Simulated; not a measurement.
# What other settings do to the phonons of TlGa (built on the sites of a database entry of NaB)

Which inputs matter for the phonons of TlGa (built on the sites of a database entry of NaB), and which break the run?

Program: an electronic-structure code. Level of theory: DFT PBEsol, scalar-relativistic, plane waves, PseudoDojo norm-conserving pseudopotentials. Results are calculated unless marked as measured.

The structure was built from a prototype and need not be the compound's stable phase.

## 1. Set-up

Symmetry: Fm-3m, No. 225, cubic system. The conventional cell has a = 5.821 Å, b = 5.821 Å, c = 5.821 Å, α = 90.00°, β = 90.00°, γ = 90.00°. Tl has 6 Ga at 2.91 Å nearest. Nearest to Ga lie 6 Tl at 2.91 Å. Farther neighbours are not listed.

Coordinates:

```cif
data_structure
_symmetry_space_group_name_H-M 'Fm-3m'
_symmetry_Int_Tables_number 225
_cell_length_a 5.8214
_cell_length_b 5.8214
_cell_length_c 5.8214
_cell_angle_alpha 90.000
_cell_angle_beta 90.000
_cell_angle_gamma 90.000
_cell_volume 197.28
loop_
_atom_site_label
_atom_site_type_symbol
_atom_site_symmetry_multiplicity
_atom_site_Wyckoff_symbol
_atom_site_fract_x
_atom_site_fract_y
_atom_site_fract_z
_atom_site_occupancy
Tl1 Tl 4 a 0.00000 0.00000 0.00000 1
Ga1 Ga 4 b 0.50000 0.00000 0.00000 1
```

## 2. Modes at Γ

The cell comes from relaxations at this level that are not shown. The zone centre is the only wavevector solved here; it holds the modes that light can see, as far as symmetry allows. No field response is asked, since the mesh shows no gap.

Input file input.yaml:

```yaml
crystal:
  lattice:
    - [0.0, 2.9107075564, 2.9107075564]
    - [2.9107075564, 0.0, 2.9107075564]
    - [2.9107075564, 2.9107075564, 0.0]
  atoms:
    - { symbol: Tl, position: [0.0, 0.0, 0.0] }
    - { symbol: Ga, position: [0.5, 0.5, 0.5] }
kpoints:
  mp_grid: { grid: [12, 12, 12] }
hamiltonian:
  xc: pbesol
  pseudopotentials: { kind: nc, accuracy: standard }
scf:
  occupations: { method: methfessel_paxton, width: 0.15 }
output:
  eigenvalues: true
phonons:
  method: dfpt
```

Started as:

```
> dft run input.yaml --threads 4 --pin off --max-ram 7168MiB --backend cpu --events-out ev --progress --plain --runs-dir out
```

Numbers of over 12 decimals in the logs are rounded to 6 here.

The log of the run:

```text
Engine: dft, aarch64-unknown-linux-gnu
Pseudopotentials: kind: nc
Pseudopotential: Tl, nc, valence charge 13, recommended cutoff 843.552974 eV (normal), Tl.nc.paw (PseudoDojo's, or run here from an input of PseudoDojo's; its table is named by hamiltonian.pseudopotentials.accuracy)
Pseudopotential: Ga, nc, valence charge 13, recommended cutoff 1088.45545 eV (normal), Ga.nc.paw (PseudoDojo's, or run here from an input of PseudoDojo's; its table is named by hamiltonian.pseudopotentials.accuracy)
Functional definition: PBEsol
  exchange = pbesol_x
  correlation = pbesol_c
Crystal: 2 atoms, lattice volume = 49.320 Å³
Basis set: ecut = 1088.45545 eV, 4015 PW (Γ), exchange–correlation on 90×90×90 points (8 copies of the dense FFT grid, shifted against one another)
Bands: 17, of which v1, the nominal top of the filled ones, is band 13 counted from 1 (12 counted from 0)
Symmetry: 48 space group operations
k-points: 163 of 1728 (irreducible under 8 space group operations, time reversal used)
Non-local potential: Tl, projectors of the file, l = 0: 2, l = 1: 2, l = 2: 2
Non-local potential: Ga, projectors of the file, l = 0: 2, l = 1: 2, l = 2: 2
Initial density: superposition of atomic densities (chi_scale 0.1, normalization cell, long waves kept (reshape's long-wave potential 0.00 eV rms))
Initial wavefunctions: pseudopotential atomic-orbital guess
Functional: x = pbesol(κ = 0.804, μ = 0.123457), c = pbesol(β = 0.046)
SCF iter   1: F=—  HF=-3728.792785 eV  |F-HF|=—  |Δ(HF+E_count)|=         —  Δρ=2.25e-2  dr2=2.52e-1  ethr=3.10e-3  ⟨swp⟩=5.8  Hψ=13756  notcnv=0
preconditioner: auto → none  [insulator: Δε(μ)=0.110 eV  Ē_g=14.929 eV  σ=0.150 eV  W_gap=0.53  n_scr=14 (ndim 8)  ℏωp=27.0 eV  f_vac=0.000  D(μ)=0.79/eV (n_scr^D=0)  ε∞_Penn≈4.3]
SCF iter   2: F=—  HF=-3728.692859 eV  |F-HF|=—  |Δ(HF+E_count)|=   9.99e-2  S|Δr|=    0.00e0  Δρ=6.60e-3  dr2=9.48e-3  ethr=9.71e-4  ⟨swp⟩=2.0  Hψ=6800  notcnv=0  defer=38
SCF iter   3: F=—  HF=-3728.692826 eV  |F-HF|=—  |Δ(HF+E_count)|=   3.30e-5  S|Δr|=    0.00e0  Δρ=2.74e-3  dr2=1.47e-3  ethr=3.64e-5  ⟨swp⟩=1.0  Hψ=2795  notcnv=0  defer=41
SCF iter   4: F=—  HF=-3728.692985 eV  |F-HF|=—  |Δ(HF+E_count)|=   1.59e-4  S|Δr|=    0.00e0  Δρ=1.51e-4  dr2=5.76e-6  ethr=5.66e-6  ⟨swp⟩=1.0  Hψ=2728  notcnv=0  defer=41
SCF iter   5: F=—  HF=-3728.692997 eV  |F-HF|=—  |Δ(HF+E_count)|=   1.24e-5  S|Δr|=    0.00e0  Δρ=4.25e-5  dr2=9.40e-7  ethr=2.21e-8  ⟨swp⟩=2.1  Hψ=4874  notcnv=0  defer=41
SCF iter   6: F=—  HF=-3728.692900 eV  |F-HF|=—  |Δ(HF+E_count)|=   9.68e-5  S|Δr|=    0.00e0  Δρ=9.87e-6  dr2=1.52e-8  ethr=3.62e-9  ⟨swp⟩=2.0  Hψ=4033  notcnv=0  defer=41
SCF iter   7: F=—  HF=-3728.692900 eV  |F-HF|=—  |Δ(HF+E_count)|=  3.00e-10  S|Δr|=    0.00e0  Δρ=2.16e-6  dr2=4.85e-10  ethr=5.85e-11  ⟨swp⟩=2.0  Hψ=4880  notcnv=0  defer=41
SCF iter   8: F=-3728.692900 eV  HF=-3728.692900 eV  |F-HF|=3.64e-12  |Δ(HF+E_count)|=  1.85e-10  S|Δr|=    0.00e0  Δρ=2.35e-7  dr2=5.80e-12  ethr=1.00e-12  ⟨swp⟩=7.2  Hψ=17676  notcnv=0
SCF 1 converged in 8 iterations: F = -3728.692900 eV  dr2 = 5.80e-12
DFPT response loops at Γ: preconditioner auto → Kerker (q_TF=auto, 2.452 Å⁻¹) (partly filled bands, converged f_vac=0.000); β = 1.00, the filter's whole step (`scf.mixing.beta` (0.50) is not read by the response loops under this deck's `scf.mixing.preconditioner`; to damp them name `kerker` or `kerker_dos`, under which they read `scf.mixing.beta`, and type it under 1.00, their step now; both keys bind the ground state too); Broyden in place of MSR1
SCF converged after 8 iterations
Stability not checked: this state was not tested for a lower state beside it, because cold or Methfessel-Paxton smearing, or corrected tetrahedra, fill the levels in a way that the test cannot read (fill_not_monotonic; see scf.lower_state_search)
Free energy (F): -3728.692900 eV
Harris-Foulkes:  -3728.692900 eV  (|F-HF|=3.64e-12)
Internal energy: -3728.694142 eV  (E = F + TS)
E sigma→0 (E₀):  -3728.693211 eV
Entropy (-TS):   0.001241 eV (0.621 meV/atom)
Fermi energy:    9.949531 eV
--- Per-component energies (eV) ---
  E_band       = -29.608833
  E_kinetic    = 2554.023163
  E_local      = -2403.354600  (includes V_loc(G=0)·N_el)
  E_nonlocal   = -1319.638013
  E_hartree    = 892.841853
  E_xc         = -1080.402038
  E_vxc        = -646.323111  (∫ρ·V_xc dr)
  E_ewald      = -2372.164506
  E_smearing   = 0.001241  (= −TS)
  E_closure    = -0.000000  (closes the sum)
  Σ components = -3728.692900   (vs F -3728.692900, Δ=0.00e0)
--- Band table (eV; the first three rows and the last of 163) ---
  k-point 0: bands = [... 9 lower, -1.4207, -0.3284, 11.6996, 12.2171, 12.2171, 12.2171, 18.1751, 18.1751]
  k-point 1: bands = [... 9 lower, -1.4286, -0.2313, 10.4600, 12.2377, 12.2377, 13.1980, 17.2663, 17.6692]
  k-point 2: bands = [... 9 lower, -1.4241, 0.0626, 8.8945, 12.3074, 12.3074, 13.9150, 16.5281, 16.7489]
  k-point 162: bands = [... 9 lower, -1.3102, 4.2861, 5.2101, 7.5421, 7.5421, 14.5619, 15.1520, 18.0836]
--- Phonons (Γ-DFPT): 2 representative perturbations + reference, on 163 of 1728 k-points (Σ response iterations 7) ---
  k mesh reduced under 8 symmetry operations, with k and −k counted as one. Each operation leaves every solved perturbation unchanged. A smaller set is not used because it would not reduce the number of displacements times k-points to solve
  ASR residual: 2.294e-4 → 0.000e0 eV/Å²; symmetrization residual: 1.575e-5 eV/Å²
  ASR residual per site (eV/Å²): 2.29e-4 8.12e-5
  Γ frequencies (cm⁻¹): 0.00 0.00 0.00 114.48 114.48 114.48
  non-analytic LO–TO correction: not included (Born effective charges unavailable; polar crystals: no LO–TO splitting at Γ)
```

The job ended after 34 s (4 threads of Arm Neoverse V1, shared host; peak memory 1.6 GiB).

Numbers from this step:

| Quantity | Value |
| --- | --- |
| volume per atom | 24.66 Å³ |
| gap on the k-mesh | 0 eV |
| sum-rule residual before enforcement | 2.29e-4 eV/Å² |
| point group | m-3m |
| highest optical mode at the zone centre (no LO-TO term) | 114.5 cm⁻¹ |
| lowest optical zone-centre mode | 114.5 cm⁻¹ |

Patterns of degenerate modes are one choice out of their space. The modes at Γ (shares of kinetic energy by element, %):

```csv
mode,frequency (cm⁻¹),symmetry,Tl %,Ga %
1,0.0,acoustic,75,25
2,0.0,acoustic,75,25
3,0.0,acoustic,75,25
4,114.5,T1u,25,75
5,114.5,T1u,25,75
6,114.5,T1u,25,75
```

Displacements in mode 6 (114.5 cm⁻¹), the largest set to 1:
```
Tl1  0.00  0.00 -0.34
Ga2  0.00  0.00  1.00
```

Before it was imposed, the acoustic sum rule was missed by 2.3e-4 eV/Å². Small misses are needed for a sound result but don't prove that mesh and cutoff are converged. The lowest optical mode is real, 114 cm⁻¹.

## 3. Test: fixed occupations

The change under test: fixed occupations. Fixed occupations suit insulators. Against the base run the input also has a 2×2×2 q mesh and a cap on SCF iterations.

input.yaml, the sections that differ from step 2:

```yaml
scf:
  occupations: { method: fixed }
  max_iter: 90
phonons:
  method: dfpt
  qmesh: [2, 2, 2]
  temperatures: { t_max: 1000, t_step: 50 }
  qpath:
    path:
      - [[0.0, 0.0, 0.0], [0.5, 0.0, 0.5], [0.625, 0.25, 0.625]]
      - [[0.375, 0.375, 0.75], [0.0, 0.0, 0.0], [0.5, 0.5, 0.5], [0.5, 0.25, 0.75], [0.5, 0.0, 0.5]]
    npoints: 10
# crystal, kpoints, hamiltonian, output: as in step 2
```

The log of the run:

```text
Engine: dft, aarch64-unknown-linux-gnu
Pseudopotentials: kind: nc
Pseudopotential: Tl, nc, valence charge 13, recommended cutoff 843.552974 eV (normal), Tl.nc.paw (PseudoDojo's, or run here from an input of PseudoDojo's; its table is named by hamiltonian.pseudopotentials.accuracy)
Pseudopotential: Ga, nc, valence charge 13, recommended cutoff 1088.45545 eV (normal), Ga.nc.paw (PseudoDojo's, or run here from an input of PseudoDojo's; its table is named by hamiltonian.pseudopotentials.accuracy)
Functional definition: PBEsol
  exchange = pbesol_x
  correlation = pbesol_c
Crystal: 2 atoms, lattice volume = 49.320 Å³
Basis set: ecut = 1088.45545 eV, 4015 PW (Γ), exchange–correlation on 90×90×90 points (8 copies of the dense FFT grid, shifted against one another)
Bands: 17, of which v1, the nominal top of the filled ones, is band 13 counted from 1 (12 counted from 0)
Symmetry: 48 space group operations
k-points: 72 of 1728
Non-local potential: Tl, projectors of the file, l = 0: 2, l = 1: 2, l = 2: 2
Non-local potential: Ga, projectors of the file, l = 0: 2, l = 1: 2, l = 2: 2
Initial density: superposition of atomic densities (chi_scale 0.1, normalization cell, long waves kept (reshape's long-wave potential 0.00 eV rms))
Initial wavefunctions: pseudopotential atomic-orbital guess
Functional: x = pbesol(κ = 0.804, μ = 0.123457), c = pbesol(β = 0.046)
SCF iter   1: F=—  HF=-3727.379208 eV  |F-HF|=—  |Δ(HF+E_count)|=         —  Δρ=2.21e-2  dr2=2.23e-1  ethr=3.10e-3  ⟨swp⟩=5.0  Hψ=5034  notcnv=0  defer=145
preconditioner: auto → none  [insulator: Δε(μ)=0.000 eV  Ē_g=15.317 eV  n_scr=14 (ndim 8)  ℏωp=27.0 eV  f_vac=0.000  ε∞_Penn≈4.1]
SCF iter   2: F=—  HF=-3727.297762 eV  |F-HF|=—  |Δ(HF+E_count)|=   8.14e-2  Δρ=6.54e-3  dr2=9.85e-3  ethr=8.56e-4  ⟨swp⟩=2.0  Hψ=2887  notcnv=0  defer=138
SCF iter   3: F=—  HF=-3727.298542 eV  |F-HF|=—  |Δ(HF+E_count)|=   7.81e-4  Δρ=2.80e-3  dr2=1.71e-3  ethr=3.79e-5  ⟨swp⟩=2.0  Hψ=1369  notcnv=0  defer=143
SCF iter   4: F=—  HF=-3727.298871 eV  |F-HF|=—  |Δ(HF+E_count)|=   3.29e-4  Δρ=3.45e-4  dr2=8.47e-5  ethr=6.58e-6  ⟨swp⟩=3.0  Hψ=1827  notcnv=0  defer=143
SCF iter   5: F=—  HF=-3727.298834 eV  |F-HF|=—  |Δ(HF+E_count)|=   3.69e-5  Δρ=6.00e-5  dr2=6.78e-7  ethr=3.26e-7  ⟨swp⟩=2.0  Hψ=1812  notcnv=0  defer=134
SCF iter   6: F=—  HF=-3727.298739 eV  |F-HF|=—  |Δ(HF+E_count)|=   9.54e-5  Δρ=2.01e-5  dr2=5.10e-8  ethr=2.61e-9  ⟨swp⟩=2.0  Hψ=2168  notcnv=0  defer=37
SCF iter   7: F=—  HF=-3727.298739 eV  |F-HF|=—  |Δ(HF+E_count)|=   1.19e-9  Δρ=3.08e-6  dr2=1.10e-9  ethr=1.96e-10  ⟨swp⟩=2.0  Hψ=1671  notcnv=0  defer=37
SCF iter   8: F=—  HF=-3727.298739 eV  |F-HF|=—  |Δ(HF+E_count)|=   5.46e-8  Δρ=3.19e-7  dr2=1.60e-11  ethr=4.24e-12  ⟨swp⟩=2.1  Hψ=2161  notcnv=3  defer=37
SCF iter   9: F=-3727.298739 eV  HF=-3727.298739 eV  |F-HF|=9.09e-13  |Δ(HF+E_count)|=  1.82e-12  Δρ=3.72e-8  dr2=5.93e-13  ethr=1.00e-12  ⟨swp⟩=9.6  Hψ=7568  notcnv=0
WARN: a fill by count may have filled part of one level: at k-index 4 the highest filled band, 12.708113 eV, and the lowest empty band, 12.708113 eV, stand 0.000e0 eV apart, within the solve's uncertainty, 3.162e-6 eV. If they are one level, whatever splits it, however little, can move the result. A smearing (`scf.occupations.method` with a `width`) well over the split that the run's distortions make, where the deck  [...]
SCF 1 converged in 9 iterations: F = -3727.298739 eV  dr2 = 5.93e-13
k-points: 163 of 1728 (irreducible under 8 space group operations, time reversal used)
[...]
eigensolver tolerance schedule: the retry pair's looser diagonalisation over-reported the residual by 29027.25 of it (diagonalisation noise at 0.48 of the residual, at the tolerance the schedule requests for it); recorded, not acted on — ethr = c·dr2/N_el stays at c = 1.0e-1
[...]
WARN: a fill by count may have filled part of one level: at k-index 4 the highest filled band, 12.708111 eV, and the lowest empty band, 12.708111 eV, stand 3.553e-15 eV apart, within the solve's uncertainty, 1.000e-5 eV. If they are one level, whatever splits it, however little, can move the result. A smearing (`scf.occupations.method` with a `width`) well over the split that the run's distortions make, where the dec [...]
SCF 2 converged in 3 iterations: F = -3727.298739 eV  dr2 = 7.11e-11
NSCF: frozen V_eff on 163 k-points
NSCF: frozen V_eff on 72 k-points
[...]
Step failed. What follows is not a result of the run: it is the report of the last solve that finished, which converged after 9 SCF iterations.
Free energy (F): -3727.298739 eV
Harris-Foulkes:  -3727.298739 eV  (|F-HF|=9.09e-13)
Internal energy: -3727.298739 eV  (E = F + TS)
E sigma→0 (E₀):  -3727.298739 eV
Fermi energy:    13.454658 eV
--- Per-component energies (eV) ---
  E_band       = -26.482098
  E_kinetic    = 2555.395327
  E_local      = -2405.576465  (includes V_loc(G=0)·N_el)
  E_nonlocal   = -1319.012423
  E_hartree    = 894.637092
  E_xc         = -1080.577765
  E_vxc        = -646.562700  (∫ρ·V_xc dr)
  E_ewald      = -2372.164506
  E_smearing   = -0.000000  (= −TS)
  E_closure    = 0.000000  (closes the sum)
  Σ components = -3727.298739   (vs F -3727.298739, Δ=0.00e0)
--- Band table (eV; the first three rows and the last of 72) ---
  k-point 0: bands = [... 9 lower, -1.3845, -0.3046, 11.7494, 12.2496, 12.2496, 12.2496, 18.1910, 18.1910]
  k-point 1: bands = [... 9 lower, -1.3930, -0.2075, 10.5002, 12.2699, 12.2699, 13.2383, 17.2808, 17.6871]
  k-point 2: bands = [... 9 lower, -1.3937, 0.0865, 8.9311, 12.3390, 12.3390, 13.9523, 16.5501, 16.7686]
  k-point 71: bands = [... 9 lower, -1.2825, 4.3006, 5.2603, 7.5610, 7.5610, 14.6007, 15.1729, 18.1011]
End of that report.
Error: a DFPT response about bands that are each full or empty needs each spin channel's highest filled band to stand apart from its lowest empty one at every k-point that it solves. Channel 0 fills its lowest 13 bands, and at k = (0, 0, 0) (k in fractional coordinates) the highest filled band, 12.249648 eV, and the lowest empty band, 12.249648 eV, cannot be told apart: 1.616e-13 eV apart, within the solve's uncertai [...]
```

Run time: 18 s. Hardware: 4 threads; peak memory 1 GiB.

The run stopped after its SCF cycle had converged; no result of it is taken.

The program's message: “a DFPT response about bands that are each full or empty needs each spin channel's highest filled band to stand apart from its lowest empty one at every k-point that it solves. Channel 0 fills its lowe …”

The fault put into the input: fixed occupations on a metal.

[end of part 1 of 2]

[Logs are printed without paths, hosts, clocks, repeated set-up lines and the standing remarks that a program may print on its own settings, such as how far it seeks lower states.]

[Hosts, paths, dates, database ids (printed as entryN), source tags and the programs' standing remarks are cut or masked in the printed files.]
